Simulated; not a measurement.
## 1T-BiSI bilayer (AA) in a perpendicular field

Aim: how the 1T-BiSI bilayer (AA) screens a field along its normal, and what the field does to its bands. A positive field points along +c.

Method: plane-wave DFT, PBEsol-D3(BJ), built-in PAW, in the first sound run; inputs show where later runs differ.

## (1) Set-up

The cell holds 6 atoms: 2 I, 2 Bi and 2 S. Its edges and angles: a = 4.237 Å, b = 4.237 Å, c = 49.193 Å, α = 90.0°, β = 90.0°, γ = 120.0°. Regions: layer 1: 1T-BiSI, 3 atoms (1 I, 1 Bi and 1 S); layer 2: 1T-BiSI, 3 atoms (1 I, 1 Bi and 1 S). Vacuum lies along c.

As a file:

```cif
data_structure
_symmetry_space_group_name_H-M 'P 1'
_symmetry_Int_Tables_number 1
_cell_length_a 4.2370
_cell_length_b 4.2370
_cell_length_c 49.1926
_cell_angle_alpha 90.000
_cell_angle_beta 90.000
_cell_angle_gamma 120.000
_cell_volume 764.80
loop_
_atom_site_label
_atom_site_type_symbol
_atom_site_fract_x
_atom_site_fract_y
_atom_site_fract_z
_atom_site_occupancy
I1 I 0.66667 0.33333 0.40758 1
Bi2 Bi 0.00000 0.00000 0.44517 1
S3 S 0.33333 0.66667 0.46798 1
I4 I 0.66667 0.33333 0.53202 1
Bi5 Bi 0.00000 0.00000 0.56961 1
S6 S 0.33333 0.66667 0.59242 1
```

## (2) Relaxing the slab

The starting cell is a guess, so the in-plane lattice and the atoms are relaxed first, with the slab cut off from its images along the normal.

File input.yaml:

```yaml
crystal:
  lattice:
    - [4.237, 0.0, 0.0]
    - [-2.1185, 3.6693496358, 0.0]
    - [0.0, 0.0, 49.1925760177]
  atoms:
    - { symbol: I, position: [0.6666666667, 0.3333333333, 0.4075818268] }
    - { symbol: Bi, position: [0.0, 0.0, 0.4451721563] }
    - { symbol: S, position: [0.3333333333, 0.6666666667, 0.4679829737] }
    - { symbol: I, position: [0.6666666667, 0.3333333333, 0.5320170263] }
    - { symbol: Bi, position: [0.0, 0.0, 0.5696073558] }
    - { symbol: S, position: [0.3333333333, 0.6666666667, 0.5924181732] }
  periodic: [true, true, false]
kpoints:
  mp_grid: { grid: [12, 12, 1] }
hamiltonian:
  xc: pbesol
  dispersion: d3bj
scf:
  occupations: { method: fermi_dirac, width: 0.05 }
  convergence: { dr2_threshold: 1.0e-09 }
relax:
  f_tol: 0.004
  max_steps: 90
  cell: {}
output:
  write_potential: true
  write_density: true
  volumetric_format: npy
```

The run is started by

```sh
dft run input.yaml --threads 4 --pin off --max-ram 6144MiB --backend cpu --events-out ev --progress --plain --runs-dir out
```

Numbers of over 12 decimals in the logs are rounded to 6 here.

Output:

```text
Warning: relax.cell: scf.convergence.dr2_threshold = 1e-9 eV is looser than the 1.64597105364e-10 eV advised for a relaxation that steers and ends on the stress (1e-10 eV for each atom of the cell: 6, times the square of relax.cell.stress_2d_tol = 0.05 N/m over 19.1 Å (the atoms' height at the walk's start and 5 Å past either face), 2.619e-2 GPa, over a crystal's default 0.05). What an SCF threshold leaves in a stress goes as its square root, and in the free energy as the threshold itself, and one threshold admits the most on a small cell: [figures from the program's tests cut] Set scf.convergence.dr2_threshold to 1.64597105364e-10 eV or tighter. [rest of the remark cut]
Engine: dft, x86_64-unknown-linux-gnu
Pseudopotentials: kind: paw
Pseudopotential: I, paw, valence charge 17, recommended cutoff 420 eV (normal), I.paw
Pseudopotential: Bi, paw, valence charge 15, recommended cutoff 420 eV (normal), Bi.paw
Pseudopotential: S, paw, valence charge 6, recommended cutoff 420 eV (normal), S.paw
Functional definition: PBEsol
  exchange = pbesol_x
  correlation = pbesol_c
Crystal: 6 atoms, lattice volume = 764.799 Å³
Basis set: ecut = 420 eV, 14871 PW (Γ), exchange–correlation on 60×60×720 points (8 copies of the dense FFT grid, shifted against one another)
Bands: 46, of which v1, the nominal top of the filled ones, is band 38 counted from 1 (37 counted from 0)
Symmetry: 6 space group operations
Space group: P3m1 (ITA 156), of the structure as read, at distance tolerance 9.1e-5 Å
k-points: 19 of 144 (time reversal used)
Non-local potential: I, projectors of the file, l = 0: 2, l = 1: 2, l = 2: 2, l = 3: 2
Non-local potential: Bi, projectors of the file, l = 0: 2, l = 1: 2, l = 2: 2, l = 3: 2
Non-local potential: S, projectors of the file, l = 0: 2, l = 1: 2, l = 2: 2
PAW form: soft (Blöchl's): semilocal exchange-correlation on the pseudo side does not see the compensation charge
PAW frozen core: I, regenerated for the run's functional, and the local potential with it (the file was generated under x = pbe(κ = 0.804, μ = 0.219515), c = pbe(β = 0.066725))
PAW frozen core: Bi, regenerated for the run's functional, and the local potential with it (the file was generated under x = pbe(κ = 0.804, μ = 0.219515), c = pbe(β = 0.066725))
PAW frozen core: S, regenerated for the run's functional, and the local potential with it (the file was generated under x = pbe(κ = 0.804, μ = 0.219515), c = pbe(β = 0.066725))
PAW one-centre angular grid: I, 590 points (default); XC on 64 Gauss nodes
PAW one-centre angular grid: Bi, 590 points (default); XC on 64 Gauss nodes
PAW one-centre angular grid: S, 110 points (default); XC on 64 Gauss nodes
Initial density: superposition of atomic densities (neutral atoms: chi_scale 0, normalization atom), corrected by the library's trained network
Initial wavefunctions: pseudopotential atomic-orbital guess
Functional: x = pbesol(κ = 0.804, μ = 0.123457), c = pbesol(β = 0.046)
SCF iter   1: F=—  HF=-41121.813459 eV  |F-HF|=—  |Δ(HF+E_count)|=         —  Δρ=1.69e-3  dr2=1.24e-1  ethr=1.77e-3  ⟨swp⟩=21.3  Hψ=6439  notcnv=0  defer=4
preconditioner: auto → Resta (q_TF=auto, 1.857 Å⁻¹)  ε∞=1.8  [insulator: Δε(μ)=1.266 eV  Ē_g=9.204 eV  σ=0.050 eV  W_gap=1.00  n_scr=94 (ndim 8)  ℏωp=8.1 eV  f_vac=0.741  D(μ)=0.00/eV (n_scr^D=0)  ε∞_Penn≈1.8  vacuum switching on, ρ_ref=6.1e-3 e/Å³]
SCF iter   2: F=—  HF=-41121.806782 eV  |F-HF|=—  |Δ(HF+E_count)|=   6.68e-3  Δρ=1.51e-3  dr2=1.66e-1  ethr=1.63e-4  ⟨swp⟩=4.6  Hψ=1831  notcnv=0  defer=32
SCF iter   3: F=—  HF=-41121.793790 eV  |F-HF|=—  |Δ(HF+E_count)|=   1.30e-2  Δρ=7.30e-4  dr2=4.30e-2  ethr=1.63e-4  ⟨swp⟩=4.7  Hψ=1387  notcnv=0  defer=33
SCF iter   4: F=—  HF=-41121.789708 eV  |F-HF|=—  |Δ(HF+E_count)|=   4.08e-3  Δρ=2.77e-4  dr2=3.27e-3  ethr=5.66e-5  ⟨swp⟩=1.9  Hψ=1175  notcnv=0  defer=33
SCF iter   5: F=—  HF=-41121.789581 eV  |F-HF|=—  |Δ(HF+E_count)|=   1.27e-4  Δρ=9.60e-5  dr2=2.24e-4  ethr=4.31e-6  ⟨swp⟩=2.8  Hψ=1144  notcnv=0  defer=33
SCF iter   6: F=—  HF=-41121.789671 eV  |F-HF|=—  |Δ(HF+E_count)|=   9.04e-5  Δρ=8.91e-5  dr2=5.40e-4  ethr=2.95e-7  ⟨swp⟩=3.1  Hψ=1594  notcnv=0  defer=33
SCF iter   7: F=—  HF=-41121.789618 eV  |F-HF|=—  |Δ(HF+E_count)|=   5.27e-5  Δρ=2.05e-5  dr2=4.39e-6  ethr=2.95e-7  ⟨swp⟩=2.2  Hψ=1016  notcnv=0  defer=33
SCF iter   8: F=—  HF=-41121.789283 eV  |F-HF|=—  |Δ(HF+E_count)|=   3.35e-4  Δρ=9.13e-6  dr2=1.07e-6  ethr=5.78e-9  ⟨swp⟩=3.1  Hψ=1953  notcnv=0  defer=37
SCF iter   9: F=—  HF=-41121.789283 eV  |F-HF|=—  |Δ(HF+E_count)|=   7.67e-8  Δρ=3.37e-6  dr2=1.08e-7  ethr=1.41e-9  ⟨swp⟩=3.2  Hψ=1645  notcnv=0  defer=37
SCF iter  10: F=—  HF=-41121.789283 eV  |F-HF|=—  |Δ(HF+E_count)|=   8.16e-8  Δρ=1.73e-6  dr2=4.12e-8  ethr=1.43e-10  ⟨swp⟩=3.0  Hψ=1841  notcnv=0  defer=37
SCF iter  11: F=—  HF=-41121.789283 eV  |F-HF|=—  |Δ(HF+E_count)|=   9.26e-9  Δρ=5.72e-7  dr2=2.50e-9  ethr=5.42e-11  ⟨swp⟩=3.0  Hψ=1633  notcnv=0  defer=38
SCF iter  12: F=-41121.789283 eV  HF=-41121.789283 eV  |F-HF|=8.00e-11  |Δ(HF+E_count)|=   1.01e-9  Δρ=1.72e-7  dr2=5.42e-10  ethr=1.32e-12  ⟨swp⟩=12.4  Hψ=7060  notcnv=0
SCF 1 converged in 12 iterations: F = -41121.789283 eV  dr2 = 5.42e-10
  greatest PAW one-centre occupation: 0.999 electrons in one spin orbital (limit 2), on the I atom at site 3 (counted from 0), in its partial waves of l = 2
relax step   1: F+E_penalty+E_count = -41121.78928300 eV  Δ(F+E_penalty+E_count) = +0.000e0 eV  max|allowed force component| = 1.427e0 eV/Å  Δτ_max = 0.0000 Å  P = +1.793 N/m  Ω = 764.799 Å³  fix = [c, alpha, beta]  reactions: c +0.000 N/m  (12 SCF iters, accepted)
Crystal: 6 atoms, lattice volume = 762.477 Å³
Basis set: ecut = 420 eV, 14847 PW (Γ), exchange–correlation on 60×60×720 points (8 copies of the dense FFT grid, shifted against one another)
Initial density: handed on by an earlier stage of this run
Initial wavefunctions: those handed on with the density
iter 1 solved again at ethr=5.25e-4 eV; its pass at ethr=3.10e-3 eV (dr2=3.99e-1 eV) is discarded
SCF iter   1: F=—  HF=-41122.268526 eV  |F-HF|=—  |Δ(HF+E_count)|=         —  Δρ=2.90e-3  dr2=4.00e-1  ethr=5.25e-4  ⟨swp⟩=2.4  Hψ=5594  notcnv=0
preconditioner: auto → Resta (q_TF=auto, 1.858 Å⁻¹)  ε∞=1.8  [insulator: Δε(μ)=1.091 eV  Ē_g=8.923 eV  σ=0.050 eV  W_gap=1.00  n_scr=94 (ndim 8)  ℏωp=8.1 eV  f_vac=0.735  D(μ)=0.00/eV (n_scr^D=0)  ε∞_Penn≈1.8  vacuum switching on, ρ_ref=5.8e-3 e/Å³]
SCF iter   2: F=—  HF=-41122.361839 eV  |F-HF|=—  |Δ(HF+E_count)|=   9.33e-2  Δρ=4.16e-3  dr2=1.61e0  ethr=5.25e-4  ⟨swp⟩=5.5  Hψ=2294  notcnv=0  defer=24  recentre
[...]
SCF iter  10: F=—  HF=-41122.347053 eV  |F-HF|=—  |Δ(HF+E_count)|=   7.57e-8  Δρ=1.39e-6  dr2=1.12e-8  ethr=1.77e-10  ⟨swp⟩=2.9  Hψ=1417  notcnv=0  defer=25
SCF iter  11: F=—  HF=-41122.347053 eV  |F-HF|=—  |Δ(HF+E_count)|=   2.58e-8  Δρ=3.00e-7  dr2=1.82e-9  ethr=1.47e-11  ⟨swp⟩=3.0  Hψ=1633  notcnv=0  defer=24
SCF iter  12: F=-41122.347053 eV  HF=-41122.347053 eV  |F-HF|=2.18e-11  |Δ(HF+E_count)|=   2.70e-9  Δρ=1.09e-7  dr2=7.11e-10  ethr=1.32e-12  ⟨swp⟩=11.5  Hψ=6437  notcnv=0
SCF 3 converged in 12 iterations: F = -41122.347053 eV  dr2 = 7.11e-10
relax step   3: F+E_penalty+E_count = -41122.34705293 eV  Δ(F+E_penalty+E_count) = -1.308e-1 eV  max|allowed force component| = 1.288e-1 eV/Å  Δτ_max = 0.1645 Å  P = -1.779 N/m  Ω = 724.568 Å³  energy of the carried Pulay correction = +1.498e-3 eV  fix = [c, alpha, beta]  reactions: c -0.000 N/m  (12 SCF iters, accepted)
[...]
relax step   4: F+E_penalty+E_count = -41122.36021292 eV  Δ(F+E_penalty+E_count) = -1.316e-2 eV  max|allowed force component| = 3.324e-2 eV/Å  Δτ_max = 0.0138 Å  P = -1.104 N/m  Ω = 717.692 Å³  energy of the carried Pulay correction = +1.762e-3 eV  fix = [c, alpha, beta]  reactions: c -0.000 N/m  (9 SCF iters, accepted)
[...]
relax step   5: F+E_penalty+E_count = -41122.37104781 eV  Δ(F+E_penalty+E_count) = -1.083e-2 eV  max|allowed force component| = 2.923e-2 eV/Å  Δτ_max = 0.0654 Å  P = +0.073 N/m  Ω = 700.430 Å³  energy of the carried Pulay correction = +2.436e-3 eV  fix = [c, alpha, beta]  reactions: c +0.000 N/m  (11 SCF iters, accepted)
[...]
relax step   6: F+E_penalty+E_count = -41122.37117989 eV  Δ(F+E_penalty+E_count) = -1.321e-4 eV  max|allowed force component| = 1.304e-3 eV/Å  Δτ_max = 0.0083 Å  P = +0.008 N/m  Ω = 701.892 Å³  energy of the carried Pulay correction = +2.378e-3 eV  fix = [c, alpha, beta]  reactions: c +0.000 N/m  (9 SCF iters, accepted)
Initial wavefunctions: pseudopotential atomic-orbital guess (no wavefunctions were taken with the density)
iter 1 solved again at ethr=2.85e-6 eV; its pass at ethr=3.10e-3 eV (dr2=2.17e-3 eV) is discarded
SCF iter   1: F=—  HF=-41122.368906 eV  |F-HF|=—  |Δ(HF+E_count)|=         —  Δρ=4.23e-5  dr2=2.29e-6  ethr=2.85e-6  ⟨swp⟩=5.2  Hψ=9426  notcnv=0
eigensolver tolerance schedule: the retry pair's looser diagonalisation over-reported the residual by 945.31 of it (diagonalisation noise at 6.68 of the residual, at the tolerance the schedule requests for it); recorded, not acted on — ethr = c·dr2/N_el stays at c = 1.0e-1
preconditioner: auto → Resta (q_TF=auto, 1.884 Å⁻¹)  ε∞=1.9  [insulator: Δε(μ)=1.652 eV  Ē_g=8.988 eV  σ=0.050 eV  W_gap=1.00  n_scr=82 (ndim 8)  ℏωp=8.4 eV  f_vac=0.726  D(μ)=0.00/eV (n_scr^D=0)  ε∞_Penn≈1.9  vacuum switching on, ρ_ref=5.9e-3 e/Å³]
SCF iter   2: F=—  HF=-41122.368960 eV  |F-HF|=—  |Δ(HF+E_count)|=   5.37e-5  Δρ=2.02e-5  dr2=5.23e-7  ethr=3.01e-9  ⟨swp⟩=5.2  Hψ=2928  notcnv=0
SCF iter   3: F=—  HF=-41122.368961 eV  |F-HF|=—  |Δ(HF+E_count)|=   5.43e-7  Δρ=5.09e-6  dr2=1.65e-6  ethr=6.88e-10  ⟨swp⟩=2.7  Hψ=1545  notcnv=0  recentre
SCF iter   4: F=—  HF=-41122.368961 eV  |F-HF|=—  |Δ(HF+E_count)|=   1.18e-7  Δρ=3.14e-6  dr2=2.47e-7  ethr=6.88e-10  ⟨swp⟩=2.7  Hψ=1212  notcnv=0
SCF iter   5: F=—  HF=-41122.368961 eV  |F-HF|=—  |Δ(HF+E_count)|=   7.79e-9  Δρ=1.03e-6  dr2=5.99e-9  ethr=3.25e-10  ⟨swp⟩=1.8  Hψ=1132  notcnv=0
SCF iter   6: F=—  HF=-41122.368961 eV  |F-HF|=—  |Δ(HF+E_count)|=   1.93e-9  Δρ=4.01e-7  dr2=7.36e-9  ethr=7.89e-12  ⟨swp⟩=3.1  Hψ=1707  notcnv=0
SCF iter   7: F=-41122.368961 eV  HF=-41122.368961 eV  |F-HF|=4.87e-10  |Δ(HF+E_count)|=  5.68e-10  Δρ=1.76e-7  dr2=3.36e-10  ethr=1.32e-12  ⟨swp⟩=15.1  Hψ=7350  notcnv=0
SCF 7 converged in 7 iterations: F = -41122.368961 eV  dr2 = 3.36e-10
relax step   7: F+E_penalty+E_count = -41122.36896066 eV  Δ(F+E_penalty+E_count) = +2.219e-3 eV  max|allowed force component| = 1.031e-3 eV/Å  Δτ_max = 0.0000 Å  P = +0.004 N/m  Ω = 701.892 Å³  fix = [c, alpha, beta]  reactions: c +0.000 N/m  stress off target by 4.06e-3 N/m on what of the cell is left free  SCF on the basis re-selected at this cell (its energy is not comparable with the rows above)  (7 SCF iters)
basis re-selected at this cell: Δ(F+E_penalty+E_count) = +2.219e-3 eV, ΔP = -0.004 N/m vs the last step (what re-selecting the basis moved, of the pressure what is left beyond the Pulay correction that the steps carried, after the strain that the cell walked since its last selection, with what the two solves' SCF thresholds leave and, on support functions, any second-order correction that the steps lacked; it is no m [...]
WARN: The output density's exchange-correlation potential varies sharply where the density is thin. Do not read a vacuum level from v_tot or v_xc, or from such a field of the output density. On a cell that repeats whose density bears no net charge and no dipole along the vacuum's axis use v_es (v_loc + v_h of the components); under efield.dipole_correction with no amplitude use v_es + v_field, which holds any externa [...]
SCF converged after 7 iterations
Free energy (F): -41122.368961 eV
Harris-Foulkes:  -41122.368961 eV  (|F-HF|=4.87e-10)
Internal energy: -41122.368961 eV  (E = F + TS)
E sigma→0 (E₀):  -41122.368961 eV
Fermi energy:    -5.148065 eV
--- Per-component energies (eV) ---
  E_band       = -1976.524476
  E_kinetic    = 1193.848067
  E_local      = -311787.910651  (includes V_loc(G=0)·N_el)
  E_nonlocal   = 1007.927332
  E_hartree    = 154873.002245
  E_xc         = -748.228738
  E_vxc        = -720.749099  (∫ρ·V_xc dr)
  E_paw        = -31658.183633  (= ΣΔE_a)
  E_vpaw       = -1415.638819  (= ΣTr[D̂ρ^β])
  E_aug_tail   = -0.000889  (compensation charges beyond the density's cutoff)
  E_ewald      = 145997.730104
  E_disp       = -1.680486  (pairwise vdW)
  E_core_change = 1.127687  (= ΣΔE_core)
  E_smearing   = -0.000000  (= −TS)
  E_closure    = 0.000000  (closes the sum)
  Σ components = -41122.368961   (vs F -41122.368961, Δ=0.00e0)
--- Forces (eV/Å), atoms counted from 1 ---
  atom   1  I      0.00000000     0.00000000     0.00077208
  atom   2  Bi     0.00000000     0.00000000    -0.00015883
  atom   3  S      0.00000000    -0.00000000     0.00032030
  atom   4  I     -0.00000000     0.00000000     0.00016686
  atom   5  Bi     0.00000000     0.00000000    -0.00007028
  atom   6  S     -0.00000000    -0.00000000    -0.00103073
  max |Σ_I F_I| component: 6.01e-7 eV/Å
--- 2D stress c σ (N/m, compression-positive) ---
        0.004058       0.000000      -0.000000
        0.000000       0.004058      -0.000000
       -0.000000      -0.000000       0.000000
  P = ½ c Tr σ = 0.0041 N/m
--- Band table (eV; the first three rows and the last of 19) ---
  k-point 0: bands = [... 34 lower, -6.6355, -6.3916, -6.3916, -6.2952, -4.4028, -3.8963, -3.5121, -3.5121, ... 4 higher]
  k-point 1: bands = [... 34 lower, -6.6692, -6.4121, -6.3471, -6.1181, -4.2013, -3.8424, -3.4328, -3.3970, ... 4 higher]
  k-point 2: bands = [... 34 lower, -6.7710, -6.4807, -6.3445, -6.0581, -4.0961, -3.6724, -3.1237, -3.1184, ... 4 higher]
  k-point 18: bands = [... 34 lower, -7.2000, -7.1772, -7.0236, -6.3641, -3.0025, -2.9686, -2.3044, -2.2153, ... 4 higher]
  the weakly bound empty levels are not read free of the cell's end (no_gap_told)
--- Relaxed structure (6 steps of the walk, 6 accepted, 1 SCFs on fresh bases) ---
  F+E_penalty+E_count = -41122.36896066 eV   max|allowed force component| = 1.031e-3 eV/Å   (the final SCF, on the basis selected at the relaxed cell)
  cell:  # Å, volume = 701.8923 Å³
    - [4.059010, 0.0, 0]
    - [-2.029505, 3.515206, 0]
    - [0, 0, 49.1925760177]
  atoms:
    - { symbol: I, position: [0.666667, 0.333333, 0.399858] }
    - { symbol: Bi, position: [0, 0, 0.443960] }
    - { symbol: S, position: [0.333333, 0.666667, 0.471835] }
    - { symbol: I, position: [0.666667, 0.333333, 0.527736] }
    - { symbol: Bi, position: [0, 0, 0.571779] }
    - { symbol: S, position: [0.333333, 0.666667, 0.599612] }
```

Run time: 67 s. Hardware: 4 threads of Intel Xeon 6975P-C (Granite Rapids), shared host; peak memory 1.5 GiB; 4.3 min of CPU time.

Relaxation path:

```
step  energy less that of the first step (eV)  largest force component (eV/Å)  volume (Å³)
   1                                   0.0000                          1.4268       764.80
   2                                  -0.4269                          0.2749       762.48
   3                                  -0.5578                          0.1288       724.57
   4                                  -0.5709                          0.0332       717.69
   5                                  -0.5818                          0.0292       700.43
   6                                  -0.5819                          0.0013       701.89
  7*                                  -0.5797                          0.0010       701.89
```

Relaxation steps marked * repeat the geometry before them on a plane-wave basis chosen anew for their cell, so energy and pressure can jump there.

The run keeps the 6 symmetry operations that it works with, so distortions that break them were not tested.

```
cell as run  before  after  change
      a (Å)   4.237  4.059  -4.2 %
      b (Å)   4.237  4.059  -4.2 %
```

The atoms that moved most (Å, along periodic axes as changes of fractional coordinates times the final cell, across vacuum about the mean position):

| atom | dx | dy | dz | length |
| --- | --- | --- | --- | --- |
| I1 | 0.000 | 0.000 | -0.380 | 0.380 |
| S6 | 0.000 | 0.000 | 0.354 | 0.354 |
| I4 | 0.000 | 0.000 | -0.211 | 0.211 |
| S3 | 0.000 | 0.000 | 0.189 | 0.189 |
| Bi5 | 0.000 | 0.000 | 0.107 | 0.107 |
| Bi2 | 0.000 | 0.000 | -0.060 | 0.060 |

The relaxed structure:

```cif
data_structure
_symmetry_space_group_name_H-M 'P 1'
_symmetry_Int_Tables_number 1
_cell_length_a 4.0590
_cell_length_b 4.0590
_cell_length_c 49.1926
_cell_angle_alpha 90.000
_cell_angle_beta 90.000
_cell_angle_gamma 120.000
_cell_volume 701.89
loop_
_atom_site_label
_atom_site_type_symbol
_atom_site_fract_x
_atom_site_fract_y
_atom_site_fract_z
_atom_site_occupancy
I1 I 0.66667 0.33333 0.39986 1
Bi2 Bi 0.00000 0.00000 0.44396 1
S3 S 0.33333 0.66667 0.47183 1
I4 I 0.66667 0.33333 0.52774 1
Bi5 Bi 0.00000 0.00000 0.57178 1
S6 S 0.33333 0.66667 0.59961 1
```

The lattice constant a goes from 4.237 to 4.059 Å.

(Continued in part 2 of 3.)

[Logs are printed without paths, hosts, clocks, repeated set-up lines and the standing remarks that a program may print on its own settings, such as how far it seeks lower states.]

[Hosts, paths, dates, database ids (printed as entryN), source tags and the programs' standing remarks are cut or masked in the printed files.]

[Maps of the electrostatic potential energy from the program leave out the sawtooth potential of an applied field or a dipole correction, so their vacuum need not be flat; planar profiles and work functions include it.]
